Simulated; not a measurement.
# PtS2/PtS2 (1T bilayer): band gap by G0W0 on PBE, part 2 of 2

Wanted: the gap of PtS2/PtS2 (1T bilayer) with a many-body correction, and the time that it takes.

PBE, then G0W0 on it, plane waves, PAW. Known limits of the many-body steps: finite bands, screening cutoff and k mesh; no spin-orbit coupling in G0W0; no spin polarisation.

So far. Step 3 (The PBE band structure): Over mesh and path the gap is 1.340 eV, from k = (0.100, 0.100, 0.000) to k = (0.250, 0.000, 0.000). The least direct gap found is 1.493 eV, at k = (0.200, 0.000, 0.000). On the 6×6×1 mesh alone the same run gives 1.676 eV, so that mesh misses an edge of PBE: 1.676 − 1.340 = +0.336 eV.

## Step 4: The quasiparticle correction

G0W0 replaces the xc potential by a self-energy built once from the orbitals of the start. Levels are corrected in the window of bands that the input names, at points of the mesh.

This step: G0W0 on PBE, plane waves, PAW; PAW set soft_1.

The input, input.yaml:

```yaml
crystal:
  lattice:
    - [3.5417747364, 0.0, 0.0]
    - [-1.7708873682, 3.0672668962, 0.0]
    - [0.0, 0.0, 40.1]
  atoms:
    - { symbol: Pt, position: [0.0, 0.0, 0.4256054526] }
    - { symbol: S, position: [0.3333333333, 0.6666666667, 0.4564877211] }
    - { symbol: S, position: [0.6666666667, 0.3333333333, 0.3946375626] }
    - { symbol: Pt, position: [0.6666666667, 0.3333333333, 0.5743945474] }
    - { symbol: S, position: [0.0, 0.0, 0.6053624374] }
    - { symbol: S, position: [0.3333333333, 0.6666666667, 0.5435122789] }
  periodic: [true, true, false]
kpoints:
  mp_grid: { grid: [6, 6, 1] }
hamiltonian:
  xc: pbe
  pseudopotentials: { kind: paw, paw: { folder: soft_1 } }
scf:
  occupations: { method: fixed }
  convergence: { dr2_threshold: 1.0e-10 }
gw:
  n_empty_bands: 642
  ecut_chi: 75.0
  qp_bands: [v2, c2]
  qp_kpoints: band_edges
  screening: { model: contour_deformation }
```

Command:

```console
> dft run input.yaml --threads 4 --pin off --max-ram 17510MiB --backend cpu --events-out ev --progress --plain --runs-dir out
```

Numbers of over 12 decimals in the logs are rounded to 6 here.

The log of the run:

```text
[...]
Crystal: 6 atoms, lattice volume = 435.629 Å³
Basis set: ecut = 420 eV, 8445 PW (Γ)
Bands: 36, of which v1, the nominal top of the filled ones, is band 30 counted from 1 (29 counted from 0)
Symmetry: 12 space group operations
[...]
k-points: 7 of 36
[...]
SCF iter   1: F=—  HF=-28662.486078 eV  |F-HF|=—  |Δ(HF+E_count)|=         —  Δρ=5.13e-2  dr2=1.40e1  ethr=3.10e-3  ⟨swp⟩=7.4  Hψ=1416  notcnv=0  defer=21
[...]
SCF iter  12: F=-28659.833967 eV  HF=-28659.833967 eV  |F-HF|=6.55e-11  |Δ(HF+E_count)|=  3.09e-10  Δρ=8.61e-8  dr2=4.95e-11  ethr=1.00e-12  ⟨swp⟩=24.1  Hψ=1854  notcnv=0
SCF 1 converged in 12 iterations: F = -28659.833967 eV  dr2 = 4.95e-11
[...]
G₀W₀ screening: q 1/7
[... further progress lines ...]
SCF converged after 12 iterations
Free energy (F): -28659.833967 eV
[...]
Internal energy: -28659.833967 eV  (E = F + TS)
E sigma→0 (E₀):  -28659.833967 eV
Fermi energy:    -6.038290 eV
[...]
--- Band table (eV; the first three rows and the last of 7) ---
  k-point 0: bands = [... 26 lower, -6.6283, -6.5803, -6.5803, -6.5316, -3.1539, -3.1539, -3.0694, -3.0694, ... 2 higher]
  k-point 1: bands = [... 26 lower, -6.5129, -6.4970, -6.4386, -6.0383, -4.3626, -4.1917, -3.4926, -3.4075, ... 2 higher]
  k-point 2: bands = [... 26 lower, -7.1937, -7.1580, -6.9473, -6.6044, -4.3133, -3.9474, -3.5401, -3.4416, ... 2 higher]
  k-point 6: bands = [... 26 lower, -7.2480, -7.0544, -7.0544, -6.8501, -4.2913, -4.1903, -4.1903, -4.0466, ... 2 higher]
--- G₀W₀: contour deformation, 7 samples at zero and on the imaginary axis and 1 off it, 36 q-points, 642 empty bands' worth ---
  eigenvalues of the whole cell's RPA ε∞ on this k-mesh (on a slab, of 1 + 4πα/V) = 1.2240, 4.5489, 4.5489; static W/v taken at q = 0 is 0.392771
  gw.qp_kpoints: band_edges: 6 of 7 stored k-points solved, in 1 pass; an edge of the gap read off the rows below is read off those points alone
    valence top: of the k-points left out ik 3 came nearest to being solved in a further pass, in band 30 (counted from 1, as in the quasiparticle table): it holds the edge there only if its correction is more favourable than any solved in that band by at least 1.543 eV; those differ by 0.040 eV
    conduction bottom: of the k-points left out ik 3 came nearest to being solved in a further pass, in band 31 (counted from 1, as in the quasiparticle table): it holds the edge there only if its correction is more favourable than any solved in that band by at least 0.788 eV; those differ by 0.085 eV
    ik  band        ε_KS         Σx   Σc(E_QP)       V_xc       Z   E_QP_lin       E_QP  E_QP is
     0    29     -6.5803   -18.3077     1.6712   -16.3929  0.7184    -6.8257    -6.8239  root
     0    30     -6.5316   -19.0183     2.0659   -16.6800  0.7092    -6.8065    -6.8040  root
     0    31     -3.1539   -16.8120    -3.2689   -20.7271  0.6985    -2.4852    -2.5076  root
     0    32     -3.1539   -16.8120    -3.2689   -20.7271  0.6985    -2.4852    -2.5076  root
     1    29     -6.4386   -22.3564     2.6560   -19.3961  0.7153    -6.7460    -6.7430  root
     1    30     -6.0383   -21.3592     2.2192   -18.8971  0.7192    -6.2828    -6.2812  root
     1    31     -4.3626   -16.1880    -2.7938   -19.5434  0.7329    -3.7918    -3.8010  root
     1    32     -4.1917   -16.3680    -2.9091   -19.8702  0.7289    -3.5873    -3.5986  root
     2    29     -6.9473   -22.4560     2.9295   -19.2061  0.7033    -7.2718    -7.2677  root
     2    30     -6.6044   -22.0293     2.6304   -19.1157  0.7111    -6.8904    -6.8877  root
     2    31     -4.3133   -16.8327    -2.9303   -20.3384  0.7296    -3.7279    -3.7379  root
     2    32     -3.9474   -16.9164    -3.0515   -20.5743  0.7191    -3.3274    -3.3409  root
     4    29     -6.4674   -21.3280     2.4485   -18.5794  0.7155    -6.7705    -6.7675  root
     4    30     -6.1546   -20.7827     2.1435   -18.3879  0.7190    -6.4076    -6.4058  root
     4    31     -4.3516   -15.7126    -2.9978   -19.2817  0.7305    -3.7705    -3.7804  root
     4    32     -4.2733   -15.5957    -3.0263   -19.2094  0.7280    -3.6749    -3.6859  root
     5    29     -6.8749   -23.5241     3.0242   -20.1920  0.7099    -7.1862    -7.1828  root
     5    30     -6.6933   -23.3683     2.8518   -20.2340  0.7135    -6.9785    -6.9758  root
     5    31     -4.2541   -16.0191    -2.9836   -19.5814  0.7268    -3.6648    -3.6755  root
     5    32     -4.1481   -16.0680    -3.0660   -19.7304  0.7234    -3.5398    -3.5518  root
     6    29     -7.0544   -25.6484     3.5609   -21.7728  0.7048    -7.3728    -7.3689  root
     6    30     -6.8501   -25.4455     3.3551   -21.8086  0.7105    -7.1346    -7.1318  root
     6    31     -4.2913   -16.5382    -3.1524   -20.3097  0.7248    -3.6598    -3.6722  root
     6    32     -4.1903   -16.1786    -3.2055   -19.9911  0.7236    -3.5709    -3.5832  root
```

Run time: 7.2 min. Hardware: 4 threads of Arm Neoverse V2, shared host; peak memory 4.9 GiB.

This step gave:

- bands summed: 672
- plane waves in the screening matrix: 699
- q-points in the mesh: 36
- G0W0 gap over the corrected points: 2.480 eV
- k of the valence top: 0, 0.1667, 0
- k of the conduction bottom: 0, 0.1667, 0
- starting gap on the mesh: 1.676 eV
- Z at the valence top: 0.7192
- Z at the conduction bottom: 0.7329
- least direct G0W0 gap over the corrected points: 2.480 eV

Over 6 of 7 irreducible mesh points the G0W0 gap is 2.480 eV, direct, at k = (0.000, 0.167, 0.000). The PBE gap of this run on the mesh is 1.676 eV. The two states that bound the G0W0 gap lie that far apart at the start, so the correction of the gap is 2.480 − 1.676 = +0.804 eV.

Labels follow the order of the start: v1 is the top filled band, c1 the lowest empty one; levels that stay degenerate share a row, the window can cut a multiplet, doubted levels are not marked in this list, bands outside the window were not corrected, and the list may be a part of the corrected levels. Levels before and after the correction, in eV, zero at the valence-band top of each column:

```csv
,conduction bottom,valence top
Kohn-Sham,1.68,0.00
G0W0,2.48,0.00
```

|  | level | occupation | energy (eV) |
| --- | --- | --- | --- |
| Kohn-Sham | (0 0.167 0) v2 | 2 | -0.400 |
| Kohn-Sham | (0 0.167 0) v1 | 2 | 0.000 |
| Kohn-Sham | (0 0.167 0) c1 | 0 | 1.676 |
| Kohn-Sham | (0 0.167 0) c2 | 0 | 1.847 |
| G0W0 | (0 0.167 0) v2 | 2 | -0.462 |
| G0W0 | (0 0.167 0) v1 | 2 | 0.000 |
| G0W0 | (0 0.167 0) c1 | 0 | 2.480 |
| G0W0 | (0 0.167 0) c2 | 0 | 2.683 |

The parts of the quasiparticle energy for the two states that bound the G0W0 gap, in eV on the run's own scale (QP = start + Σx + Σc − Vxc, with Σc at the quasiparticle energy):

| edge | k | band | start | Σx | Σc | Vxc | Z | QP |
| --- | --- | --- | --- | --- | --- | --- | --- | --- |
| valence top | (0.000, 0.167, 0.000) | 30 | −6.038 | −21.359 | 2.219 | −18.897 | 0.719 | −6.281 |
| conduction bottom | (0.000, 0.167, 0.000) | 31 | −4.363 | −16.188 | −2.794 | −19.543 | 0.733 | −3.801 |

## Step 5: Spin-orbit coupling

This run has two-component orbitals with spin-orbit coupling.

This step: DFT, PBE with spin-orbit coupling, plane waves, PAW; PAW set soft_1.

Edit input.yaml of step 4 so:

```diff
@@ -15,13 +15,23 @@
   mp_grid: { grid: [6, 6, 1] }
+  band_path:
+    path:
+      - [0.0, 0.0, 0.0]
+      - [0.5, 0.0, 0.0]
+      - [0.3333333333, 0.3333333333, 0.0]
+      - [0.1, 0.1, 0.0]
+      - [0.25, 0.0, 0.0]
+      - [0.2, 0.0, 0.0]
+    npoints: 1
 hamiltonian:
   xc: pbe
-  pseudopotentials: { kind: paw, paw: { folder: soft_1 } }
+  pseudopotentials: { kind: paw_fr, paw: { folder: soft_1 } }
 scf:
   occupations: { method: fixed }
-  convergence: { dr2_threshold: 1.0e-10 }
-gw:
-  n_empty_bands: 642
-  ecut_chi: 75.0
-  qp_bands: [v2, c2]
-  qp_kpoints: band_edges
-  screening: { model: contour_deformation }
+  n_extra_bands: 12
+magnetization:
+  noncollinear: true
+  spin_orbit: true
+output:
+  eigenvalues: true
+  forces: true
+  stress: true
```

The log of the run:

```text
[...]
non-collinear run that drives no moment, with spin-orbit: no starting moment large enough to seed its density (crystal.atoms[].spin), no starting occupations that ask for one, no magnetisation constraint and no magnetic field, so the semilocal B_xc is pinned to zero
Crystal: 6 atoms, lattice volume = 435.629 Å³
Basis set: ecut = 420 eV, 8445 PW (Γ), exchange–correlation on 48×48×540 points (8 copies of the dense FFT grid, shifted against one another)
Bands: 72, of which v1, the nominal top of the filled ones, is band 60 counted from 1 (59 counted from 0)
Symmetry: 12 space group operations + 12 with time reversal
[...]
k-points: 7 of 36
Projection manifold: j_resolved (fully-relativistic pseudo-atomic orbitals)
[...]
SCF iter   1: F=—  HF=-28732.176872 eV  |F-HF|=—  |Δ(HF+E_count)|=         —  Δρ=5.27e-2  dr2=1.53e1  dr2_m=0.00e0 (ungated)  ethr=3.10e-3  |M|=0.00e0 ∫|m|=0.00e0 μB  |m|>n=0.0e0 m-floor=0.0e0 τ_xc=0.0e0  β_m=0.30  ⟨swp⟩=7.6  Hψ=1523  notcnv=0  defer=42
[...]
spin=Noncollinear: Resta preconditioning applied to the charge; magnetization (m_x, m_y, m_z) channels mix plain (no charge-response kernel on spin).
SCF iter   2: F=—  HF=-28729.298212 eV  |F-HF|=—  |Δ(HF+E_count)|=    2.88e0  Δρ=1.81e-2  dr2=5.08e-1  dr2_m=0.00e0 (ungated)  ethr=3.10e-3  |M|=0.00e0 ∫|m|=0.00e0 μB  |m|>n=0.0e0 m-floor=0.0e0 τ_xc=0.0e0  β_m=0.31  ⟨swp⟩=5.1  Hψ=819  notcnv=0  defer=40
[...]
SCF iter  12: F=-28729.238066 eV  HF=-28729.238066 eV  |F-HF|=9.82e-11  |Δ(HF+E_count)|=   1.89e-8  Δρ=5.78e-7  dr2=2.50e-9  dr2_m=0.00e0 (ungated)  ethr=1.67e-10  |M|=0.00e0 ∫|m|=0.00e0 μB  |m|>n=0.0e0 m-floor=0.0e0 τ_xc=0.0e0  ⟨swp⟩=3.9  Hψ=1026  notcnv=0
SCF 1 converged in 12 iterations: F = -28729.238066 eV  dr2 = 2.50e-9
[...]
SCF converged after 12 iterations
Magnetization: |M| = 0.0000 μB,  M = (+0.0000, +0.0000, +0.0000) μB
Absolute magnetization: 0.0000 μB (∫|m|)
  site 0: m = (+0.0000, +0.0000, +0.0000) μB, |m| = 0.0000 μB  (R = 0.99 Å)
  site 1: m = (+0.0000, +0.0000, +0.0000) μB, |m| = 0.0000 μB  (R = 0.99 Å)
  site 2: m = (+0.0000, +0.0000, +0.0000) μB, |m| = 0.0000 μB  (R = 0.99 Å)
  site 3: m = (+0.0000, +0.0000, +0.0000) μB, |m| = 0.0000 μB  (R = 0.99 Å)
  site 4: m = (+0.0000, +0.0000, +0.0000) μB, |m| = 0.0000 μB  (R = 0.99 Å)
  site 5: m = (+0.0000, +0.0000, +0.0000) μB, |m| = 0.0000 μB  (R = 0.99 Å)
Free energy (F): -28729.238066 eV
[...]
Internal energy: -28729.238066 eV  (E = F + TS)
E sigma→0 (E₀):  -28729.238066 eV
Fermi energy:    -6.019392 eV
[...]
--- Forces (eV/Å), atoms counted from 1 ---
  atom   1  Pt     0.00000000    -0.00000000    -0.06355378
  atom   2  S     -0.00000000    -0.00000000    -0.00302285
  atom   3  S      0.00000000     0.00000000    -0.09942389
  atom   4  Pt     0.00000000     0.00000000     0.06355378
  atom   5  S      0.00000000    -0.00000000     0.09942389
  atom   6  S      0.00000000     0.00000000     0.00302285
  max |Σ_I F_I| component: 2.73e-17 eV/Å
--- 2D stress c σ (N/m, compression-positive) ---
        2.927600       0.000000       0.000000
        0.000000       2.927600       0.000000
        0.000000       0.000000       0.000000
  P = ½ c Tr σ = 2.9276 N/m
--- Band table (eV; the first three rows and the last of 7) ---
  k-point 0: bands = [... 56 lower, -6.5166, -6.5166, -6.4945, -6.4945, -3.2761, -3.2761, -3.1951, -3.1951, ... 8 higher]
  k-point 1: bands = [... 56 lower, -6.3506, -6.3506, -6.0194, -6.0194, -4.3475, -4.3475, -4.1860, -4.1860, ... 8 higher]
  k-point 2: bands = [... 56 lower, -6.8132, -6.8132, -6.5420, -6.5420, -4.2858, -4.2858, -3.9387, -3.9387, ... 8 higher]
  k-point 6: bands = [... 56 lower, -6.9479, -6.9479, -6.8217, -6.8217, -4.2691, -4.2691, -4.2094, -4.2094, ... 8 higher]
```

Elapsed: 24 s, on 4 threads; peak memory 1.9 GiB.

Numbers from this step:

| Item | Value |
| --- | --- |
| gap | 1.362 eV |
| valence top at | k = (0.100, 0.100, 0.000) |
| conduction bottom at | k = (0.250, 0.000, 0.000) |
| least direct gap | 1.495 eV |
| cell height | 40.1 Å |
| thickness between outer atoms | 8.450 Å |
| ionisation potential (top face) | 6.006 eV |
| electron affinity (top face) | 4.644 eV |

Over mesh and listed points the gap is 1.362 eV, from k = (0.100, 0.100, 0.000) to k = (0.250, 0.000, 0.000). The least direct gap found is 1.495 eV, at k = (0.200, 0.000, 0.000). On the 6×6×1 mesh alone the same run gives 1.672 eV, so that mesh misses an edge of PBE+SOC: 1.672 − 1.362 = +0.310 eV. PBE+SOC against PBE: 1.362 − 1.340 = +0.022 eV, with the same mesh, set of files (read in its fully relativistic form for the spin-orbit run) and cutoff, and both edges at the same k points. The spin-orbit run sees mesh and listed points alone, so its gap is an upper bound: the coupling can move an edge off these points, and the change over the zone, its sign included where it is small, is not known.

## Step 6: Side by side

Each gap is the least one over the points named; times are wall times on shared hosts, not benchmarks. A G0W0 time includes the run's own self-consistent start. Runs with listed points see these and the mesh alone, so an edge that moves elsewhere is missed. Rows marked * are further runs, not shown as steps, whose inputs differ from the G0W0 step on the same start in the columns given; solver thresholds can differ too.

| level | mesh | files, cutoff | bands summed, screening | points | gap (eV) | valence top | conduction bottom | least direct gap (eV) | time |
| --- | --- | --- | --- | --- | --- | --- | --- | --- | --- |
| PBE | 6×6×1 | soft_1 PAW, 420 eV | - | mesh and path | 1.340 | (0.100, 0.100, 0.000) | (0.250, 0.000, 0.000) | 1.493 | 5.6 s |
| PBE+SOC | 6×6×1 | soft_1 PAW, 420 eV | - | mesh and listed points | 1.362 | (0.100, 0.100, 0.000) | (0.250, 0.000, 0.000) | 1.495 | 24 s |
| G0W0@PBE* | 6×6×1 | soft_1 PAW, 420 eV | 289, 41 eV | 6 of 7 irreducible mesh points | 2.424 | (0.000, 0.167, 0.000) | (0.000, 0.167, 0.000) | 2.424 | 71 s |
| G0W0@PBE | 6×6×1 | soft_1 PAW, 420 eV | 672, 75 eV | 6 of 7 irreducible mesh points | 2.480 | (0.000, 0.167, 0.000) | (0.000, 0.167, 0.000) | 2.480 | 7.2 min |

## Step 7: Results

| Quantity | Value |
| --- | --- |
| PBE gap over mesh and path | 1.340 eV, from k = (0.100, 0.100, 0.000) to k = (0.250, 0.000, 0.000) |
| G0W0@PBE gap over 6 of 7 irreducible mesh points | 2.480 eV, direct, at k = (0.000, 0.167, 0.000) |
| PBE+SOC gap over mesh and listed points | 1.362 eV |
| GW settings | 6×6×1 mesh, 642 empty bands, screening to 75 eV, PAW set soft_1 files |
| known limits | finite bands, screening cutoff and k mesh; no spin-orbit coupling in G0W0; no spin polarisation |

What this shows: Over 6 of 7 irreducible mesh points the G0W0 gap is 2.480 eV, direct, at k = (0.000, 0.167, 0.000). The PBE gap of this run on the mesh is 1.676 eV. The two states that bound the G0W0 gap lie that far apart at the start, so the correction of the gap is 2.480 − 1.676 = +0.804 eV. The valence state moves by −6.281 − (−6.038) = −0.243 eV and the conduction state by −3.801 − (−4.363) = +0.562 eV, on the run's own scale; with 289 bands the edge states move by +0.058 and +0.807 eV, so the split between the edges depends on the bands and cutoff. Over mesh and path, PBE puts the valence top at k = (0.100, 0.100, 0.000) and conduction bottom at k = (0.250, 0.000, 0.000), where no G0W0 correction was computed. The G0W0 gap over the whole zone is therefore not known from this run; at its settings it can only be equal to or under the 2.480 eV found, and no correction is carried over from another point. For the start itself the gap is 1.340 eV over mesh and path and 1.676 eV on the mesh of the G0W0 run. From 289 bands and 41 eV to 672 bands and 75 eV the gap moves by 2.480 − 2.424 = +0.056 eV; bands and screening cutoff rise together, so their parts are not told apart. Two runs can't test a law of convergence, so the limit is not known. PBE+SOC against PBE: 1.362 − 1.340 = +0.022 eV, with the same mesh, set of files (read in its fully relativistic form for the spin-orbit run) and cutoff, and both edges at the same k points. The spin-orbit run sees mesh and listed points alone, so its gap is an upper bound: the coupling can move an edge off these points, and the change over the zone, its sign included where it is small, is not known. What spin-orbit coupling does to the G0W0 levels was not computed, so no sum with the G0W0 gap is formed. The G0W0 runs are scalar-relativistic. The runs have no spin polarisation, and the cell holds Pt; whether a magnetic state lies lower is not shown here. Where d states form a band edge, one-shot GW is known to depend on its start; the orbital character of the edges was not analysed here. No pair of G0W0 runs that differ in the mesh alone is shown (6×6×1 is a supercell whose nearest images lie 21 Å apart), so the error from the mesh is not known here. G0W0 is shown with one set of atomic data (soft_1 PAW), so the error from the files is not known here.

[Paths, hosts, dates, memory and timing lines, banners, echoed tables and standing remarks are left out of the program output.]

[Logs are printed without paths, hosts, clocks, repeated set-up lines and the standing remarks that a program may print on its own settings, such as how far it seeks lower states.]

[Runs of the session that timed out or met a known fault of the program may be left out.]

[Cells called generated may have been cut or substituted from an entry of the Crystallography Open Database or the Materials Project.]

[Hosts, paths, dates, database ids (printed as entryN), source tags and the programs' standing remarks are cut or masked in the printed files.]
